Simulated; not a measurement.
# Functionals, potentials and the resistivity of Ti (P6_3/mmc), part 2 of 3

Each step names its level of theory.

So far. Step 5 (Resistivity: LDA at its own relaxed cell, phonons by …): The run stops because a mode is imaginary on the scattering mesh, where no scattering rate is defined; denser k meshes, other smearings and, between solved wavevectors, finer q meshes show whether the instability is real.

## Step 6: Relaxing tightly for phonons (r2SCAN, PAW)

The cell is relaxed at this level, with tight thresholds.

The cutoff isn't typed and follows the default for these files.

This step: DFT r2SCAN, scalar-relativistic, plane waves, PAW.

File input.yaml:

```yaml
crystal:
  lattice:
    - [2.9366970542, 0.0, 0.0]
    - [-1.4683485271, 2.5432542522, 0.0]
    - [0.0, 0.0, 4.6569197981]
  atoms:
    - { symbol: Ti, position: [0.3333333333, 0.6666666667, 0.25] }
    - { symbol: Ti, position: [0.6666666667, 0.3333333333, 0.75] }
kpoints:
  mp_grid: { grid: [12, 12, 6] }
hamiltonian:
  xc: r2scan
scf:
  occupations: { method: methfessel_paxton, width: 0.2 }
output:
  forces: true
  stress: true
  eigenvalues: true
relax:
  adjacent_minimum: "off"
  f_tol: 0.001
  max_steps: 60
  cell: { stress_tol: 0.01 }
```

Run with:

```
> dft run input.yaml --threads 16 --pin off --max-ram 122880MiB --backend cuda --events-out ev --progress --plain --runs-dir out
```

Numbers of over 12 decimals in the logs are rounded to 6 here.

Log:

```text
[the first part of the log is left out]
  E_vxc        = -265.437652  (∫ρ·V_xc dr)
  E_paw        = -2113.330163  (= ΣΔE_a)
  E_vpaw       = -360.023168  (= ΣTr[D̂ρ^β])
  E_aug_tail   = 0.000171  (compensation charges beyond the density's cutoff)
  E_vtau       = 18.243178  (kinetic-family band-sum trace: ∫τ·v_τ [+ j·A + Jᵃ·Aᵃ] dr)
  E_ewald      = -2314.887391
  E_core_change = -0.506914  (= ΣΔE_core)
  E_smearing   = 0.003649  (= −TS)
  E_closure    = 0.000000  (closes the sum)
  Σ components = -5008.737780   (vs F -5008.737780, Δ=0.00e0)
[...]
--- Stress (GPa, compression-positive) ---
       -0.001896      -0.000000       0.000000
       -0.000000      -0.001896       0.000000
        0.000000       0.000000      -0.005154
  P = ⅓ Tr σ = -0.0030 GPa (-0.030 kbar)
--- Band table (eV; the first three rows and the last of 76) ---
[...]
--- Relaxed structure (5 steps of the walk, 4 accepted, 1 SCFs on fresh bases) ---
[...]
cell:  # Å, volume = 34.6146 Å³
    - [2.933952, 0, 0]
    - [-1.466976, 2.540877, 0]
    - [0, 0.0, 4.643252]
  atoms:
    - { symbol: Ti, position: [0.333333, 0.666667, 0.25] }
    - { symbol: Ti, position: [0.666667, 0.333333, 0.75] }
```

Run time: 3.5 s. Hardware: 1 × NVIDIA GB200 with 16 threads of Arm Neoverse V2, shared host; peak memory 1.1 GiB.

Relaxation path:

| step | energy less that of the first step (eV) | largest force component (eV/Å) | pressure (GPa) | volume (Å³) |
| --- | --- | --- | --- | --- |
| 1 | 0.0000 | 0.0000 | -0.57 | 34.78 |
| 2 | -0.0001 | 0.0000 | 0.71 | 34.41 |
| 3 | -0.0004 | 0.0000 | -0.06 | 34.63 |
| 4 | -0.0004 | 0.0000 | 0.00 | 34.61 |
| 5 | -0.0004 | 0.0000 | 0.00 | 34.61 |
| 6 | -0.0003 | 0.0000 | 0.00 | 34.61 |

The log counts 1 steps on a newly chosen plane-wave basis, not all of them marked here; energy and pressure can jump at such steps. Relaxation step 2 was tried and not accepted.

| conventional cell, symmetrised | before | after | change |
| --- | --- | --- | --- |
| a (Å) | 2.937 | 2.934 | -0.1 % |
| b (Å) | 2.937 | 2.934 | -0.1 % |
| c (Å) | 4.657 | 4.643 | -0.3 % |
| volume (Å³/atom) | 17.39 | 17.31 | -0.5 % |

Final coordinates:

```cif
data_structure
_symmetry_space_group_name_H-M 'P 1'
_symmetry_Int_Tables_number 1
_cell_length_a 2.9340
_cell_length_b 2.9340
_cell_length_c 4.6433
_cell_angle_alpha 90.000
_cell_angle_beta 90.000
_cell_angle_gamma 120.000
_cell_volume 34.61
loop_
_atom_site_label
_atom_site_type_symbol
_atom_site_fract_x
_atom_site_fract_y
_atom_site_fract_z
_atom_site_occupancy
Ti1 Ti 0.33333 0.66667 0.25000 1
Ti2 Ti 0.66667 0.33333 0.75000 1
```

Numbers from this step:

```
pressure        : -0.002982 GPa
volume per atom : 17.31 Å³/atom
```

The largest force is now zero by symmetry and the largest stress component 0.0052 GPa, small enough for phonons.

## Step 7: Resistivity: r2SCAN at its own relaxed cell

The functional sets the lattice constant, the bands and the force constants.

File input.yaml:

```yaml
crystal:
  lattice:
    - [2.9339519292, 0.0, 0.0]
    - [-1.4669759646, 2.5408769041, 0.0]
    - [0.0, 0.0, 4.643252128]
  atoms:
    - { symbol: Ti, position: [0.3333333333, 0.6666666667, 0.25] }
    - { symbol: Ti, position: [0.6666666667, 0.3333333333, 0.75] }
kpoints:
  mp_grid: { grid: [12, 12, 6] }
hamiltonian:
  xc: r2scan
scf:
  occupations: { method: methfessel_paxton, width: 0.2 }
output:
  eigenvalues: true
phonons:
  method: dfpt
  qmesh: [3, 3, 2]
  temperatures: { t_max: 1000, t_step: 50 }
  qpath:
    path:
      - [[0.0, 0.0, 0.0], [0.5, 0.0, 0.0], [0.33333333, 0.33333333, 0.0], [0.0, 0.0, 0.0], [0.0, 0.0, 0.5], [0.5, 0.0, 0.5], [0.33333333, 0.33333333, 0.5], [0.0, 0.0, 0.5]]
      - [[0.5, 0.0, 0.5], [0.5, 0.0, 0.0]]
    npoints: 6
  electrical_resistivity:
    mesh: [18, 18, 8]
    temperatures: [20.0, 50.0, 80.0, 100.0, 150.0, 200.0, 273.0, 300.0, 400.0, 500.0, 600.0, 800.0]
  superconductivity: { mesh: [18, 18, 8] }
```

Log:

```text
[the first part of the log is left out]
  E_vxc        = -265.437660  (∫ρ·V_xc dr)
  E_paw        = -2113.330172  (= ΣΔE_a)
  E_vpaw       = -360.023169  (= ΣTr[D̂ρ^β])
  E_aug_tail   = 0.000171  (compensation charges beyond the density's cutoff)
  E_vtau       = 18.243180  (kinetic-family band-sum trace: ∫τ·v_τ [+ j·A + Jᵃ·Aᵃ] dr)
  E_ewald      = -2314.887391
  E_core_change = -0.506914  (= ΣΔE_core)
  E_smearing   = 0.003649  (= −TS)
  E_closure    = -0.000000  (closes the sum)
  Σ components = -5008.737778   (vs F -5008.737778, Δ=0.00e0)
--- Band table (eV; the first three rows and the last of 242) ---
  k-point 0: bands = ["-45.7868", "-45.6414", "-21.3389", "-20.6676", "-20.6676", "-20.5944", "-20.5637", "-20.5637", "6.8183", "10.5977", "14.0533", "14.3307", "14.3307", "14.4430", "14.8642", "14.8642", "15.2912", "15.2912", "16.8573", "16.8573"]
  k-point 1: bands = ["-45.7772", "-45.6512", "-21.2910", "-20.6607", "-20.6607", "-20.6465", "-20.5707", "-20.5707", "7.0638", "10.4447", "13.7224", "14.2388", "14.2388", "14.3016", "14.7367", "14.7367", "15.5374", "15.5374", "16.8680", "16.8680"]
  k-point 2: bands = ["-45.7508", "-45.6781", "-21.1586", "-20.7867", "-20.6417", "-20.6417", "-20.5898", "-20.5898", "7.7612", "9.8185", "13.3784", "13.9385", "14.1634", "14.1634", "14.4702", "14.4702", "16.0303", "16.0303", "16.7910", "16.7910"]
  k-point 241: bands = ["-45.6384", "-45.6384", "-21.1580", "-21.1580", "-20.8684", "-20.8684", "-20.6992", "-20.6992", "11.3533", "11.3533", "12.8147", "12.8147", "13.3187", "13.3187", "15.1719", "15.1719", "17.0373", "17.0373", "18.4780", "18.4780"]
--- Phonons (Γ-DFPT): 2 representative perturbations + reference, on 242 of 864 k-points (Σ response iterations 20) ---
  k mesh reduced under 2 symmetry operations, with k and −k counted as one. Each operation leaves every solved perturbation unchanged. A smaller set is not considered because the functional reads the kinetic-energy density
  ASR residual: 2.883e-3 → 0.000e0 eV/Å²; symmetrization residual: 5.833e-9 eV/Å²
  ASR residual per site (eV/Å²): 2.88e-3 2.88e-3
  Γ frequencies (cm⁻¹): 0.00 0.00 0.00 145.14 145.14 169.75
--- Phonons (arbitrary-q DFPT): 6 irreducible q on the 3×3×2 mesh ---
  q = [0.0000, 0.0000, 0.0000] (star 1, of the zone-centre solve; hermiticity 3.63e-9, symmetrization 1.82e-9): -0.00 0.00 0.00 145.14 145.14 169.75
  q = [0.0000, 0.0000, -0.5000] (star 1, 2 solved perturbations in 248 linear systems a pass and spin channel, the states on 172 of 864 k-point pairs; hermiticity 3.12e-12, symmetrization 1.56e-12): 102.33 102.33 102.33 102.33 193.72 193.72
  q = [0.0000, 0.3333, 0.0000] (star 6, 3 solved perturbations on 312 of 864 k-point pairs; hermiticity 3.34e-8, symmetrization 1.58e-13): 95.86 111.71 201.06 215.21 227.81 260.10
  q = [0.0000, 0.3333, -0.5000] (star 6, 3 solved perturbations on 312 of 864 k-point pairs; hermiticity 6.35e-8, symmetrization 1.30e-13): 172.34 172.34 178.96 178.96 270.01 270.01
  q = [0.3333, 0.3333, 0.0000] (star 2, 2 solved perturbations in 436 linear systems a pass and spin channel, the states on 312 of 864 k-point pairs; hermiticity 4.83e-8, symmetrization 4.83e-8): 178.56 178.56 203.22 203.22 240.30 295.21
  q = [0.3333, 0.3333, -0.5000] (star 2, 2 solved perturbations in 436 linear systems a pass and spin channel, the states on 312 of 864 k-point pairs; hermiticity 1.30e-7, symmetrization 4.39e-12): -33.93 -33.93 266.29 266.29 274.34 274.34
  sum rule: each row above includes the acoustic sum rule's correction from the zone centre's row sums; it moved no ω² by more than (4.05 cm⁻¹)²
  mesh force constants: q→R imaginary residual 0.00e0; ASR residual 2.883e-3 → 0.000e0 eV/Å²; symmetrization residual 7.994e-15 eV/Å²
  interpolated dispersion: 50 rows × 6 modes
  density of states and harmonic sums: on the 24×24×14 q-mesh, interpolated from the force constants of a 3×3×2 supercell (no non-analytic term)
  largest difference from the sums on the solved wave vectors: F 7.67e-2 eV, S 1.10e-4 and C_V 3.32e-5 eV/K
  zero-point energy: 0.070819 eV/cell   skipped modes (ω ≤ 0): 7, of them read as no rigid motion or as one in doubt: 4 (3.472e-3 modes/cell left out, lowest -33.93 cm⁻¹)   left out of the sums: 6.41e-4 of the cell's modes: C_V's classical limit lies that fraction below 3 k_B per atom; for a crystal, a wire or a layer, F and S can be off by more, and a phonons.interpolated_qmesh denser along its periods is the remedy for the sampling
```

Run time: 33 s. Hardware: 1 × NVIDIA GB200 with 16 threads; peak memory 2.4 GiB.

The run ended with an error.

The program's message: “electrical resistivity: the mode of lowest frequency at the wavevector [0.3333, 0.3333, -0.5000] is imaginary, -33.93 cm⁻¹ (written negative): the force constants describe an unstable lattice; relax t …”

The run stops because a mode is imaginary on the scattering mesh, where no scattering rate is defined; denser k meshes, other smearings and, between solved wavevectors, finer q meshes show whether the instability is real.

## Step 8: Coupling and resistivity: phonons taken to their low-smearing limit

The phonons between the solved wavevectors can be interpolated plainly or with the electrons' self-energy, which keeps Kohn anomalies.

This step: DFT PBE, scalar-relativistic, plane waves, PAW.

File input.yaml:

```yaml
crystal:
  lattice:
    - [2.9378682699, 0.0, 0.0]
    - [-1.468934135, 2.5442685547, 0.0]
    - [0.0, 0.0, 4.6526367334]
  atoms:
    - { symbol: Ti, position: [0.3333333333, 0.6666666667, 0.25] }
    - { symbol: Ti, position: [0.6666666667, 0.3333333333, 0.75] }
kpoints:
  mp_grid: { grid: [12, 12, 9] }
hamiltonian:
  xc: pbe
scf:
  occupations: { method: methfessel_paxton, width: 0.2 }
output:
  eigenvalues: true
phonons:
  method: dfpt
  qmesh: [6, 6, 3]
  temperatures: { t_max: 1000, t_step: 50 }
  qpath:
    path:
      - [[0.0, 0.0, 0.0], [0.5, 0.0, 0.0], [0.33333333, 0.33333333, 0.0], [0.0, 0.0, 0.0], [0.0, 0.0, 0.5], [0.5, 0.0, 0.5], [0.33333333, 0.33333333, 0.5], [0.0, 0.0, 0.5]]
      - [[0.5, 0.0, 0.5], [0.5, 0.0, 0.0]]
    npoints: 6
  electrical_resistivity:
    mesh: [24, 24, 12]
    temperatures: [20.0, 50.0, 80.0, 100.0, 150.0, 200.0, 273.0, 300.0, 400.0, 500.0, 600.0, 800.0]
  superconductivity: { mesh: [24, 24, 12] }
  electron_occupations: {}
```

Log:

```text
[...]
Crystal: 2 atoms, lattice volume = 34.777 Å³
Basis set: ecut = 420 eV, 687 PW (Γ), exchange–correlation on 40×40×64 points (8 copies of the dense FFT grid, shifted against one another)
Bands: 16, of which v1, the nominal top of the filled ones, is band 12 counted from 1 (11 counted from 0)
Symmetry: 24 space group operations
k-points: 95 of 1296
[...]
SCF iter   1: F=—  HF=-4999.331882 eV  |F-HF|=—  |Δ(HF+E_count)|=         —  Δρ=5.10e-3  dr2=4.44e-3  ethr=1.77e-3  ⟨swp⟩=5.0  Hψ=13790  notcnv=0
automatic band count: the SCF goes on with 20 bands, as 16 were too few: they end inside the smearing window of the response
[...]
SCF iter   2: F=—  HF=-4999.331383 eV  |F-HF|=—  |Δ(HF+E_count)|=   5.00e-4  S|Δr|=    0.00e0  Δρ=2.64e-3  dr2=1.37e-3  ethr=1.85e-5  ⟨swp⟩=1.0  Hψ=2660  notcnv=0
[...]
SCF iter   7: F=-4999.331579 eV  HF=-4999.331579 eV  |F-HF|=0.00e0  |Δ(HF+E_count)|=  1.18e-11  S|Δr|=    0.00e0  Δρ=3.66e-8  dr2=1.22e-13  ethr=1.00e-12  ⟨swp⟩=4.9  Hψ=6500  notcnv=0
SCF 1 converged in 7 iterations: F = -4999.331579 eV  dr2 = 1.22e-13
[...]
NSCF: frozen V_eff on 95 k-points, pencils in batches of 32, up to order 80
[...]
NSCF: frozen V_eff on 95 k-points
[...]
DFPT response loops at q = (0, 0, 0) (fractional): preconditioner auto → Kerker (q_TF=auto, 2.565 Å⁻¹) (partly filled bands, converged f_vac=0.000); β = 1.00, the filter's whole step (`scf.mixing.beta` (0.50) is not read by the response loops under this deck's `scf.mixing.preconditioner`; to damp them name `kerker` or `kerker_dos`, under which they read `scf.mixing.beta`, and type it under 1.00, their step now; both keys bind the ground state too); Anderson in place of MSR1; while a model of the screening serves, it and β = 1 on shorter waves in the place of filter and β
[...]
SCF 2 converged in 7 iterations: F = -4999.331579 eV  dr2 = 1.19e-13
[...]
SCF converged after 7 iterations
[...]
mean free path at 80 K (of a tensor a third of its trace): 22.6 nm by what each carries, 18.2 by the Fermi surface alone
  Hall coefficient in a weak field at 80 K (a third of the trace): 6.271e-11 m³/C (as a tensor it moves by 17.6 % between the two finest meshes); by each state's relaxation time: 3.879e-11 m³/C; by a constant relaxation time: -2.093e-11 m³/C
[...]
the resistivity times a path that all electrons share, by the Fermi surface of the deck's mesh alone (a third of the trace): 1.179e-15 Ω·m²
  not converged in the mesh (λ; λ_tr; the resistivity at 20 K by 24.45 %; the resistivity at 50 K by 11.84 %; the resistivity at 80 K by 4.13 %; the resistivity at 100 K by 2.63 %; the resistivity at 150 K by 2.75 %; the resistivity at 200 K by 2.42 %; the resistivity at 800 K by 2.33 %): between neighbouring meshes, the two finest first, λ moves by 2.26 % and 25.22 %, λ_tr by 1.40 % and 21.57 % and the resistivity by up to 24.45 % and 50.84 %; an estimate, no bound, puts it up to 9.0e-7 % above the Boltzmann equation's exact value after up to 7 iterations (at most 30 are made, fewer where the estimate is under 1.0e-6 % of each spin channel's own resistivity)
  vibrations of 108 cells: unjudged by the run; compare a larger repeat
  the changes of the potential over all sites missed a rigid shift's by 0.00 % (the site terms' by 0.00 %)
  the phonons at fermi_dirac 0.05 eV with the self-energy from electron–hole pairs on 24×24×12 points, each step in 2 parts for a fine mesh, relative to a high Fermi–Dirac smearing of 0.5291 eV (with one as wide about the Fermi level of the force constants' own smearing, their change differs by 2.6 % of the smaller change): λ moves by -3.2 % from that by Fourier interpolation alone
  a lower smearing would change λ by some 0.8 %
  at the force constants' own smearing the fine mesh and the k-points of their solves give squared frequencies that differ by 4.0 % of the larger at the most, at (0.3333, 0.3333, 0.3333)
--- Superconductivity: potentials and phonons of a 6×6×3 supercell, these at fermi_dirac 0.05 eV ---
           mesh         λ    ħω_log (meV)  μ* declared at (meV)
       24×24×12    0.5321          16.953               19.983
        12×12×6    0.5200          17.067               19.902
          6×6×3    0.6512          18.273               20.863
  λ by the species' shares of the modes' patterns: Ti 0.5321
  with the Fermi level up to 34.8 meV (the hardest mode) off, states and modes as they are: density of states 0.8562 to 1.0007 /eV of one spin and cell, λ 0.4949 to 0.6067
  transition temperature on the deck's mesh (K), isotropic and anisotropic, restricted to the Fermi surface (FSR) and over the full bandwidth (FBW), and the last with the density of states resolved in a narrower window:
        μ*   McMillan   Allen–Dynes      iso. FSR      iso. FBW    aniso. FSR    aniso. FBW  narrow window
      0.08      3.882         3.986         3.680         3.676         3.900         3.931          3.925
      0.10      3.025         3.099         2.783         2.780         3.006         3.030          3.024
      0.12      2.275         2.325         2.032         2.033         2.252         2.275          2.266
      0.13      1.941         1.983         1.709         1.713         1.927         1.949          1.939
      0.14      1.637         1.671         1.421         1.428         1.635         1.658          1.646
      0.16      1.115         1.136         0.944         0.956         1.146         1.169          1.155
      0.20      0.411         0.418         0.339         0.355         0.500         0.522          0.507
  isotope coefficients −∂ln Tc/∂ln M under μ* = 0.13, the force constants as they are, of the isotropic transitions restricted to the Fermi surface and over the full bandwidth: Ti 0.349 and 0.348
  gaps at the Fermi level over the full bandwidth under μ* = 0.1, 0.758 K: 0.275 to 0.580 meV
[...]
not converged in the mesh (λ, the transition temperature): between neighbouring meshes, the two finest first, λ moves by 2.26 % and 25.22 % and the anisotropic transition temperature over the full bandwidth at μ* = 0.13 by 12.05 % and 164.96 %; converged means that the two finest part by at most 2.00 % and 5.00 %
  vibrations of 108 cells: unjudged by the run; compare a larger repeat
[...]
a lower smearing would change λ by some 0.8 %
[...]
```

Elapsed: 2.6 min, on 1 × NVIDIA GB200 with 16 threads; peak memory 7.7 GiB; 16 min of CPU time.

This step gave:

| Quantity | Value |
| --- | --- |
| volume per atom | 17.39 Å³/atom |
| zero-point energy | 0.06723 eV/cell |
| share of imaginary modes in the plain interpolation between solved wavevectors | 0 |
| highest frequency, solved or plainly interpolated | 281.9 cm⁻¹ |
| Debye temperature (second moment) | 351 K |
| resistivity at 300 K | 46.29 μΩ cm, mean of the axes |
| coupling constant λ | 0.5321 |
| density of states at the Fermi level | 0.899 states/eV a spin and cell |
| log mean phonon energy ħω_log | 16.95 meV |
| transport coupling constant λ_tr | 0.5754, 0.5754, 0.6139 (xx, yy, zz) |
| Drude plasma energy | 3.797, 3.797, 3.841 eV (xx, yy, zz) |
| resistivity times mean free path | 12.51, 12.51, 10.34 × 10⁻¹⁶ Ω m² (xx, yy, zz) |
| second-moment phonon energy ħω₂ | 19.98 meV |
| coupling λ by branch | 0.175, 0.115, 0.0565, 0.0668, 0.0606, 0.0588 (branches by rank of frequency) |

Solved on the 6×6×3 mesh alone; all other wavevectors are interpolated. The phonon branches at the labelled points (cm⁻¹):

```
    point  branch 1  branch 2  branch 3  branch 4  branch 5  branch 6
        Γ         0         0         0       131       131       177
  halfway        82        94       172       189       195       224
        M       106       113       210       227       241       251
  halfway       131       148       200       208       236       270
        K       173       173       192       192       223       282
  halfway       107       132       157       190       221       227
        Γ         0         0         0       131       131       177
  halfway        51        51       110       119       119       194
        A        91        91        91        91       185       185
  halfway       146       146       152       152       228       228
        L       175       175       180       180       264       264
  halfway       104       104       229       229       261       261
        H        40        40       247       247       258       258
  halfway       128       128       187       187       235       235
        A        91        91        91        91       185       185
jump to L       175       175       180       180       264       264
  halfway       127       150       204       214       242       261
        M       106       113       210       227       241       251
```

The phonon branches as a text plot (rows in cm⁻¹):

```
    276 |           *****
    264 |          *                       *******           **
    253 |      ****      **               *       *****      * **
    241 |     *  ***                            ** **         ***
    229 |    * **** ********             *             *        *
    217 |     *    *       *                   *     ** **    **
    206 |     *******                  **                    ****
    194 |  ***      **********    *** *       *           ** *
    182 |****        * **** ******   *     ***         *    *
    170 |  ***      * *             *     ****
    159 |            *   ***  **              *              *
    147 | *         *  **     **         *              **   **
    135 |*                 *    *  *   **      *               *
    123 |  **      *     ** **   **    **              ***    * *
    112 |     *****        *      **                 **   **   **
    100 |     ***                   * *                   **
     88 |    *              **       *                      *
     76 |                   **** *  *           *  **
     65 | ***                      *
     53 |                         *              *
     41 | *                   **                  *
     29 | *                      *
     18 |
      6 |*                      *
         Γ       M    K         Γ    A       L    H        A|L  M
```

(Part 2 of 3 ends here.)

[Logs are printed without paths, hosts, clocks, repeated set-up lines and the standing remarks that a program may print on its own settings, such as how far it seeks lower states.]

[Hosts, paths, dates, database ids (printed as entryN), source tags and the programs' standing remarks are cut or masked in the printed files.]
